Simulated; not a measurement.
**Scatterers in a linear Bi chain**

Aim: how strongly do single defects scatter electrons in this chain?

Method: DFT PBE, plane waves, PAW; relaxation of a chain's period, in the first sound run; inputs show where later runs differ.

## (1) Starting point

The cell holds 1 atom: 1 Bi. Its edges and angles: a = 7.500 Å, b = 7.500 Å, c = 2.753 Å, α = 90.0°, β = 90.0°, γ = 90.0°. Vacuum lies along a and b. The structure's axis is c.

## (2) Relaxing the period

Band widths follow the bond lengths, so the chain is relaxed first. The atoms and the third cell vector are free; the box across stays fixed as vacuum. Moments are seeded so that a magnetic state can form if it lies lower. A Fermi-Dirac smearing is set since the result may be a metal. The pressure printed is a third of the stress's trace over the whole box, vacuum included; only the stress along the axis is relaxed.

input.yaml

```yaml
crystal:
  lattice:
    - [7.5, 0.0, 0.0]
    - [0.0, 7.5, 0.0]
    - [0.0, 0.0, 2.7528]
  atoms:
    - { symbol: Bi, position: [0.5, 0.5, 0.0], spin: 0.5 }
magnetization:
  spin_polarized: true
kpoints:
  mp_grid: { grid: [1, 1, 30] }
scf:
  occupations: { method: fermi_dirac, width: 0.05 }
hamiltonian:
  xc: pbe
relax:
  cell: { fix: [a, b, alpha, beta, gamma] }
  max_steps: 60
```

Launch:

```sh
> dft run input.yaml --threads 4 --pin off --max-ram 8192MiB --backend cpu --events-out ev --progress --plain --runs-dir out
```

Numbers of over 12 decimals in the logs are rounded to 6 here.

The log of the run:

```text
Engine: dft, x86_64-unknown-linux-gnu
Pseudopotentials: kind: paw
Pseudopotential: Bi, paw, valence charge 15, recommended cutoff 420 eV (normal), Bi.paw
Functional definition: PBE
  parameter kappa = 0.804
  parameter beta = 0.066725
  exchange = pbe_x(kappa = kappa, mu = beta*pi^2/3)
  correlation = pbe_c(beta = beta)
Crystal: 1 atoms, lattice volume = 154.845 Å³
Basis set: ecut = 420 eV, 3089 PW (Γ), exchange–correlation on 108×108×40 points (8 copies of the dense FFT grid, shifted against one another)
Bands: 12, of which v1, the nominal top of the filled ones, is band 8 counted from 1 (7 counted from 0)
Symmetry: 16 space group operations
Space group: P4/mmm (ITA 123), of the structure as read, at distance tolerance 5.4e-5 Å
Magnetic group: BNS 123.339 (UNI 999), of the structure as read, at distance tolerance 5.4e-5 Å
k-points: 16 of 30
Non-local potential: Bi, projectors of the file, l = 0: 2, l = 1: 2, l = 2: 2, l = 3: 2
PAW form: soft (Blöchl's): semilocal exchange-correlation on the pseudo side does not see the compensation charge
PAW one-centre angular grid: Bi, 590 points (default); XC on 64 Gauss nodes
Initial density: superposition of atomic densities (neutral atoms: chi_scale 0, normalization atom)
Starting moments: Σ|m| = 0.5 μB on 1 of 1 site
Initial wavefunctions: pseudopotential atomic-orbital guess
Functional: x = pbe(κ = 0.804, μ = 0.219515), c = pbe(β = 0.066725)
iter 1 solved again at ethr=5.56e-4 eV; its pass at ethr=3.10e-3 eV (dr2=8.34e-2 eV) is discarded
SCF iter   1: F=—  HF=-12395.342369 eV  |F-HF|=—  |Δ(HF+E_count)|=         —  Δρ=9.18e-3 (↑9.18e-3 ↓8.21e-3)  dr2=8.57e-2  dr2_m=9.76e-2  M=0.019 μB ∫|m|=0.021 μB  β_m=0.30  ethr=5.56e-4  ⟨swp⟩=1.3  Hψ=3253  notcnv=0
preconditioner: auto → none  [insulator: Δε(μ)=0.251 eV  Ē_g=7.186 eV  σ=0.050 eV  W_gap=0.85  n_scr=12 (ndim 8)  ℏωp=5.6 eV  f_vac=0.612  D(μ)=0.41/eV (n_scr^D=0)  ε∞_Penn≈1.6]
SCF iter   2: F=—  HF=-12395.333026 eV  |F-HF|=—  |Δ(HF+E_count)|=   9.34e-3  Δρ=6.39e-3 (↑6.39e-3 ↓5.73e-3)  dr2=3.07e-2  dr2_m=4.85e-2  M=0.012 μB ∫|m|=0.014 μB  β_m=0.30  ethr=5.56e-4  ⟨swp⟩=2.0  Hψ=476  notcnv=0
SCF iter   3: F=—  HF=-12395.328696 eV  |F-HF|=—  |Δ(HF+E_count)|=   4.33e-3  Δρ=4.17e-3 (↑4.17e-3 ↓4.09e-3)  dr2=5.67e-4  dr2_m=2.41e-2  M=0.008 μB ∫|m|=0.010 μB  β_m=0.30  ethr=2.05e-4  ⟨swp⟩=2.7  Hψ=645  notcnv=0
SCF iter   4: F=—  HF=-12395.332355 eV  |F-HF|=—  |Δ(HF+E_count)|=   3.66e-3  Δρ=2.93e-3 (↑2.89e-3 ↓2.93e-3)  dr2=9.00e-5  dr2_m=1.20e-2  M=0.006 μB ∫|m|=0.007 μB  β_m=0.30  ethr=3.78e-6  ⟨swp⟩=2.4  Hψ=628  notcnv=0
SCF iter   5: F=—  HF=-12395.334176 eV  |F-HF|=—  |Δ(HF+E_count)|=   1.82e-3  Δρ=2.07e-3 (↑2.02e-3 ↓2.07e-3)  dr2=7.72e-6  dr2_m=5.95e-3  M=0.004 μB ∫|m|=0.005 μB  β_m=0.30  ethr=6.00e-7  ⟨swp⟩=2.2  Hψ=571  notcnv=0
SCF iter   6: F=—  HF=-12395.335068 eV  |F-HF|=—  |Δ(HF+E_count)|=   8.92e-4  Δρ=1.44e-3 (↑1.44e-3 ↓1.44e-3)  dr2=2.31e-7  dr2_m=2.95e-3  M=0.003 μB ∫|m|=0.004 μB  β_m=0.30  ethr=5.15e-8  ⟨swp⟩=2.8  Hψ=669  notcnv=0
SCF iter   7: F=—  HF=-12395.335515 eV  |F-HF|=—  |Δ(HF+E_count)|=   4.47e-4  Δρ=1.02e-3 (↑1.02e-3 ↓1.01e-3)  dr2=5.28e-8  dr2_m=1.46e-3  M=0.002 μB ∫|m|=0.003 μB  β_m=0.30  ethr=1.54e-9  ⟨swp⟩=3.2  Hψ=715  notcnv=0
Mixer restart at iter 7: flushing history
spin-set hold released at iteration 7 (site moments contracting): the magnetisation degrees of freedom join the quasi-Newton model from the next iteration; the mixer history was flushed
SCF iter   8: F=—  HF=-12395.335740 eV  |F-HF|=—  |Δ(HF+E_count)|=   2.25e-4  Δρ=7.16e-4 (↑7.16e-4 ↓7.15e-4)  dr2=2.39e-8  dr2_m=7.27e-4  M=0.002 μB ∫|m|=0.002 μB  β_m=0.65  ethr=3.52e-10  ⟨swp⟩=3.6  Hψ=742  notcnv=0
SCF iter   9: F=—  HF=-12395.335968 eV  |F-HF|=—  |Δ(HF+E_count)|=   2.28e-4  Δρ=7.86e-6 (↑7.86e-6 ↓7.84e-6)  dr2=6.44e-10  dr2_m=8.73e-8  M=0.000 μB ∫|m|=0.000 μB  β_m=0.82  ethr=1.59e-10  ⟨swp⟩=4.8  Hψ=981  notcnv=0
SCF iter  10: F=—  HF=-12395.335982 eV  |F-HF|=—  |Δ(HF+E_count)|=   1.35e-5  Δρ=2.45e-6 (↑2.45e-6 ↓2.28e-6)  dr2=1.28e-10  dr2_m=7.89e-9  M=0.000 μB ∫|m|=0.000 μB  β_m=0.91  ethr=4.30e-12  ⟨swp⟩=4.7  Hψ=1116  notcnv=0
SCF iter  11: F=—  HF=-12395.335982 eV  |F-HF|=—  |Δ(HF+E_count)|=   1.63e-8  Δρ=2.51e-7 (↑2.04e-7 ↓2.51e-7)  dr2=2.52e-10  dr2_m=1.89e-11  M=0.000 μB ∫|m|=0.000 μB  β_m=0.81  ethr=1.00e-12  ⟨swp⟩=4.0  Hψ=1050  notcnv=0
SCF iter  12: F=-12395.335982 eV  HF=-12395.335982 eV  |F-HF|=1.82e-12  |Δ(HF+E_count)|=  8.00e-11  Δρ=6.49e-8 (↑6.49e-8 ↓6.25e-8)  dr2=1.15e-11  dr2_m=4.05e-12  M=0.000 μB ∫|m|=0.000 μB  ethr=1.00e-12  ⟨swp⟩=2.8  Hψ=794  notcnv=0
WARN: the starting moments were not kept: the SCF closed with an absolute magnetisation of 1.7e-6 μB, where they sum to 0.5 μB in size (1 site). That is at most 0.1 of that sum. Measured as dr2_m measures the in/out step, that magnetisation stands 3.0e-13 eV from none, at or under the dr2_threshold of 1.0e-7 eV: it is no larger than a step whose dr2_m would equal this threshold. The system may hold no moment; this SC [...]
SCF 1 converged in 12 iterations: F = -12395.335982 eV  dr2 = 1.15e-11
  greatest PAW one-centre occupation: 0.987 electrons in one spin orbital (limit 2), on the Bi atom at site 0 (counted from 0), in its partial waves of l = 2
relax step   1: F+E_penalty+E_count = -12395.33598190 eV  Δ(F+E_penalty+E_count) = +0.000e0 eV  max|allowed force component| = 0.000e0 eV/Å  Δτ_max = 0.0000 Å  P = +1.146 GPa  Ω = 154.845 Å³  fix = [a, b, alpha, beta, gamma]  reactions: a +0.269, b +0.269 GPa  (12 SCF iters, dr2 threshold 1.00e-7 eV, accepted)
Crystal: 1 atoms, lattice volume = 162.394 Å³
Basis set: ecut = 420 eV, 3185 PW (Γ), exchange–correlation on 108×108×40 points (8 copies of the dense FFT grid, shifted against one another)
Initial density: handed on by an earlier stage of this run
Starting moments: Σ|m| = 0.5 μB on 1 of 1 site; this step starts from the density that it was given
Initial wavefunctions: those handed on with the density
iter 1 solved again at ethr=4.00e-5 eV; its pass at ethr=3.10e-3 eV (dr2=6.00e-3 eV) is discarded
SCF iter   1: F=—  HF=-12395.382337 eV  |F-HF|=—  |Δ(HF+E_count)|=         —  Δρ=8.30e-4 (↑6.20e-4 ↓8.30e-4)  dr2=6.15e-3  dr2_m=1.64e-4  M=-0.003 μB ∫|m|=0.004 μB  β_m=0.30  ethr=4.00e-5  ⟨swp⟩=2.1  Hψ=3436  notcnv=0
preconditioner: auto → none  [insulator: Δε(μ)=0.259 eV  Ē_g=6.752 eV  σ=0.050 eV  W_gap=0.86  n_scr=12 (ndim 8)  ℏωp=5.4 eV  f_vac=0.631  D(μ)=0.58/eV (n_scr^D=0)  ε∞_Penn≈1.6]
[...]
iter 4 did not close the SCF: its close was put off for a magnetic moment that had not settled (scf_convergence_deferred on its scf_iter line)
SCF iter   4: F=-12395.383115 eV  HF=-12395.383115 eV  |F-HF|=1.62e-9  |Δ(HF+E_count)|=   1.44e-7  Δρ=1.59e-6 (↑1.59e-6 ↓1.31e-6)  dr2=6.50e-9  dr2_m=2.48e-9  M=0.000 μB ∫|m|=0.000 μB  β_m=0.63  ethr=5.01e-10  ⟨swp⟩=2.9  Hψ=1374  notcnv=0
iter 5 did not close the SCF: its close was put off for a magnetic moment that had not settled (scf_convergence_deferred on its scf_iter line)
SCF iter   5: F=-12395.383115 eV  HF=-12395.383115 eV  |F-HF|=6.31e-10  |Δ(HF+E_count)|=   1.12e-9  Δρ=6.68e-7 (↑6.68e-7 ↓5.04e-7)  dr2=1.89e-10  dr2_m=4.67e-10  M=0.000 μB ∫|m|=0.000 μB  β_m=0.81  ethr=4.33e-11  ⟨swp⟩=1.8  Hψ=1175  notcnv=0
SCF iter   6: F=-12395.383115 eV  HF=-12395.383115 eV  |F-HF|=9.09e-12  |Δ(HF+E_count)|=  8.15e-10  Δρ=8.37e-8 (↑5.67e-8 ↓8.37e-8)  dr2=6.40e-12  dr2_m=6.04e-12  M=0.000 μB ∫|m|=0.000 μB  ethr=1.26e-12  ⟨swp⟩=1.0  Hψ=1140  notcnv=0
the starting moments were not kept: the SCF closed with an absolute magnetisation of 1.4e-6 μB, where they sum to 0.5 μB in size (1 site). That is at most 0.1 of that sum. Measured as dr2_m measures the in/out step, that magnetisation stands 3.6e-13 eV from none, at or under the dr2_threshold of 1.0e-7 eV: it is no larger than a step whose dr2_m would equal this threshold.
SCF 3 converged in 6 iterations: F = -12395.383115 eV  dr2 = 6.40e-12
relax step   3: F+E_penalty+E_count = -12395.38311480 eV  Δ(F+E_penalty+E_count) = -3.121e-3 eV  max|allowed force component| = 0.000e0 eV/Å  Δτ_max = 0.0000 Å  P = +0.114 GPa  Ω = 161.147 Å³  energy of the carried Pulay correction = -3.516e-4 eV  fix = [a, b, alpha, beta, gamma]  reactions: a +0.270, b +0.270 GPa  (6 SCF iters, dr2 threshold 1.00e-7 eV, accepted)
[...]
relax step   4: F+E_penalty+E_count = -12395.38349512 eV  Δ(F+E_penalty+E_count) = -3.803e-4 eV  max|allowed force component| = 0.000e0 eV/Å  Δτ_max = 0.0000 Å  P = +0.179 GPa  Ω = 160.598 Å³  energy of the carried Pulay correction = -3.213e-4 eV  fix = [a, b, alpha, beta, gamma]  reactions: a +0.270, b +0.270 GPa  (6 SCF iters, dr2 threshold 9.75e-8 eV, accepted)
Initial wavefunctions: pseudopotential atomic-orbital guess (no wavefunctions were taken with the density)
iter 1 solved again at ethr=1.87e-7 eV; its pass at ethr=3.10e-3 eV (dr2=2.80e-5 eV) is discarded
SCF iter   1: F=—  HF=-12395.381726 eV  |F-HF|=—  |Δ(HF+E_count)|=         —  Δρ=7.64e-5 (↑7.64e-5 ↓7.64e-5)  dr2=1.01e-6  dr2_m=1.34e-12  M=0.000 μB ∫|m|=0.000 μB  β_m=0.30  ethr=1.87e-7  ⟨swp⟩=3.9  Hψ=3884  notcnv=0
preconditioner: auto → none  [insulator: Δε(μ)=0.321 eV  Ē_g=6.855 eV  σ=0.050 eV  W_gap=0.92  n_scr=12 (ndim 8)  ℏωp=5.5 eV  f_vac=0.628  D(μ)=0.43/eV (n_scr^D=0)  ε∞_Penn≈1.6]
SCF iter   2: F=—  HF=-12395.382744 eV  |F-HF|=—  |Δ(HF+E_count)|=   1.02e-3  Δρ=5.34e-5 (↑5.34e-5 ↓5.34e-5)  dr2=4.72e-7  dr2_m=4.39e-13  M=0.000 μB ∫|m|=0.000 μB  β_m=0.61  ethr=6.73e-9  ⟨swp⟩=2.1  Hψ=476  notcnv=0
SCF iter   3: F=—  HF=-12395.383752 eV  |F-HF|=—  |Δ(HF+E_count)|=   1.01e-3  Δρ=3.03e-6 (↑3.03e-6 ↓3.03e-6)  dr2=8.91e-9  dr2_m=1.13e-13  M=0.000 μB ∫|m|=0.000 μB  β_m=0.60  ethr=3.15e-9  ⟨swp⟩=2.6  Hψ=586  notcnv=0
SCF iter   4: F=—  HF=-12395.383752 eV  |F-HF|=—  |Δ(HF+E_count)|=   8.95e-8  Δρ=6.02e-7 (↑6.01e-7 ↓6.02e-7)  dr2=1.05e-9  dr2_m=1.97e-14  M=0.000 μB ∫|m|=0.000 μB  β_m=0.71  ethr=5.94e-11  ⟨swp⟩=2.6  Hψ=515  notcnv=0
SCF iter   5: F=—  HF=-12395.383753 eV  |F-HF|=—  |Δ(HF+E_count)|=   9.21e-7  Δρ=9.78e-8 (↑9.73e-8 ↓9.78e-8)  dr2=1.56e-10  dr2_m=2.35e-15  M=0.000 μB ∫|m|=0.000 μB  β_m=0.67  ethr=7.03e-12  ⟨swp⟩=3.1  Hψ=651  notcnv=0
SCF iter   6: F=—  HF=-12395.383733 eV  |F-HF|=—  |Δ(HF+E_count)|=   2.04e-5  Δρ=1.73e-7 (↑1.73e-7 ↓1.73e-7)  dr2=1.60e-10  dr2_m=6.32e-16  M=0.000 μB ∫|m|=0.000 μB  β_m=0.67  ethr=1.04e-12  ⟨swp⟩=4.0  Hψ=768  notcnv=0
SCF iter   7: F=—  HF=-12395.383733 eV  |F-HF|=—  |Δ(HF+E_count)|=  2.09e-10  Δρ=1.61e-7 (↑1.61e-7 ↓1.61e-7)  dr2=1.37e-10  dr2_m=5.58e-16  M=0.000 μB ∫|m|=0.000 μB  β_m=0.84  ethr=1.04e-12  ⟨swp⟩=1.0  Hψ=384  notcnv=0
SCF iter   8: F=-12395.383733 eV  HF=-12395.383733 eV  |F-HF|=1.82e-11  |Δ(HF+E_count)|=   1.37e-9  Δρ=1.64e-8 (↑1.64e-8 ↓1.64e-8)  dr2=1.21e-12  dr2_m=2.92e-17  M=-0.000 μB ∫|m|=0.000 μB  ethr=1.00e-12  ⟨swp⟩=4.2  Hψ=1669  notcnv=0
the starting moments were not kept: the SCF closed with an absolute magnetisation of 1.0e-9 μB, where they sum to 0.5 μB in size (1 site). That is at most 0.1 of that sum. Measured as dr2_m measures the in/out step, that magnetisation stands 2.1e-19 eV from none, at or under the dr2_threshold of 1.0e-11 eV: it is no larger than a step whose dr2_m would equal this threshold.
SCF 5 converged in 8 iterations: F = -12395.383733 eV  dr2 = 1.21e-12
relax step   5: F+E_penalty+E_count = -12395.38373283 eV  Δ(F+E_penalty+E_count) = -2.377e-4 eV  max|allowed force component| = 0.000e0 eV/Å  Δτ_max = 0.0000 Å  P = +0.177 GPa  Ω = 160.598 Å³  fix = [a, b, alpha, beta, gamma]  reactions: a +0.269, b +0.269 GPa  stress off target by 8.52e-3 GPa on what of the cell is left free  SCF on the basis re-selected at this cell (its energy is not comparable with the rows above)  (8 SCF iters)
basis re-selected at this cell: Δ(F+E_penalty+E_count) = -2.377e-4 eV, ΔP = -0.002 GPa vs the last step (what re-selecting the basis moved, of the pressure what is left beyond the Pulay correction that the steps carried, after the strain that the cell walked since its last selection, with what the two solves' SCF thresholds leave and, on support functions, any second-order correction that the steps lacked; it is no measure of the basis error at this ecutwfc). This SCF's stress stands 8.52e-3 GPa from its target on what of the cell is left free (relax.cell.stress_tol is 5.00e-2 GPa) and its largest allowed force component is 0.00e0 eV/Å (relax.f_tol is 1.00e-2 eV/Å): [rest of the remark cut]
SCF converged after 8 iterations
Magnetization: -0.0000 μB (7.5000 up, 7.5000 down)
Absolute magnetization: 0.0000 μB (∫|ρ↑−ρ↓|, with the PAW one-centre terms)
Spin contamination: 0.0000 ħ² per cell (⟨S²⟩ above its minimum at these occupations)
Per-site moments (μB) at R_I (Å): [(1.62994491092001e-10, 1.177718)]
Free energy (F): -12395.383733 eV
Harris-Foulkes:  -12395.383733 eV  (|F-HF|=1.82e-11)
Internal energy: -12395.378856 eV  (E = F + TS)
E sigma→0 (E₀):  -12395.381294 eV
Entropy (-TS):   -0.004877 eV (-4.877 meV/atom)
Fermi energy:    -1.397229 eV
--- Per-component energies (eV) ---
  E_band       = -271.893790
  E_kinetic    = 301.665413
  E_local      = -3136.486225  (includes V_loc(G=0)·N_el)
  E_nonlocal   = 559.235234
  E_hartree    = 1216.003519
  E_xc         = -149.750123
  E_vxc        = -142.135386  (∫ρ·V_xc dr)
  E_paw        = -10663.293256  (= ΣΔE_a)
  E_vpaw       = -286.179394  (= ΣTr[D̂ρ^β])
  E_aug_tail   = -0.000437  (compensation charges beyond the density's cutoff)
  E_ewald      = -522.752981
  E_smearing   = -0.004877  (= −TS)
  E_closure    = 0.000000  (closes the sum)
  Σ components = -12395.383733   (vs F -12395.383733, Δ=0.00e0)
--- Forces (eV/Å), atoms counted from 1 ---
  atom   1  Bi     0.00000000    -0.00000000     0.00000000
  max |Σ_I F_I| component: 1.64e-28 eV/Å
--- Stress (GPa, compression-positive) ---
        0.269472       0.000000       0.000000
        0.000000       0.269472       0.000000
        0.000000       0.000000      -0.008515
  P = ⅓ Tr σ = 0.1768 GPa (1.768 kbar)
--- Relaxed structure (4 steps of the walk, 4 accepted, 1 SCFs on fresh bases) ---
  F+E_penalty+E_count = -12395.38373283 eV   max|allowed force component| = 0.000e0 eV/Å   (the final SCF, on the basis selected at the relaxed cell)
  cell:  # Å, volume = 160.5979 Å³
    - [7.5, 0.0, 0.0]
    - [0.0, 7.5, 0.0]
    - [0.0, 0.0, 2.855074]
  atoms:
    - { symbol: Bi, position: [0.5, 0.5, 0.0] }
```

Elapsed: 5.5 s, on 4 threads of Intel Xeon Platinum 8375C at 2.90GHz (Ice Lake), shared host; peak memory 0.48 GiB; 19 s of CPU time.

Relaxation path:

```
step  energy less that of the first step (eV)  largest force component (eV/Å)  pressure (GPa)  volume (Å³)
   1                                   0.0000                          0.0000            1.15       154.84
   2                                  -0.0440                          0.0000           -0.01       162.39
   3                                  -0.0471                          0.0000            0.11       161.15
   4                                  -0.0475                          0.0000            0.18       160.60
  5*                                  -0.0478                          0.0000            0.18       160.60
```

Relaxation steps marked * repeat the geometry before them on a plane-wave basis chosen anew for their cell, so energy and pressure can jump there.

| cell as run | before | after | change |
| --- | --- | --- | --- |
| c (Å) | 2.753 | 2.855 | +3.7 % |

The relaxed structure:

```cif
data_structure
_symmetry_space_group_name_H-M 'P 1'
_symmetry_Int_Tables_number 1
_cell_length_a 7.5000
_cell_length_b 7.5000
_cell_length_c 2.8551
_cell_angle_alpha 90.000
_cell_angle_beta 90.000
_cell_angle_gamma 90.000
_cell_volume 160.60
loop_
_atom_site_label
_atom_site_type_symbol
_atom_site_fract_x
_atom_site_fract_y
_atom_site_fract_z
_atom_site_occupancy
Bi1 Bi 0.50000 0.50000 0.00000 1
```

Numbers from this step:

- energy at zero smearing: -12395.3813 eV
- cell length along the wire: 2.855 Å

The cell's length comes to 2.855 Å with no moment.

(Part 1 of 5 ends here.)

[Logs are printed without paths, hosts, clocks, repeated set-up lines and the standing remarks that a program may print on its own settings, such as how far it seeks lower states.]

[Hosts, paths, dates, database ids (printed as entryN), source tags and the programs' standing remarks are cut or masked in the printed files.]
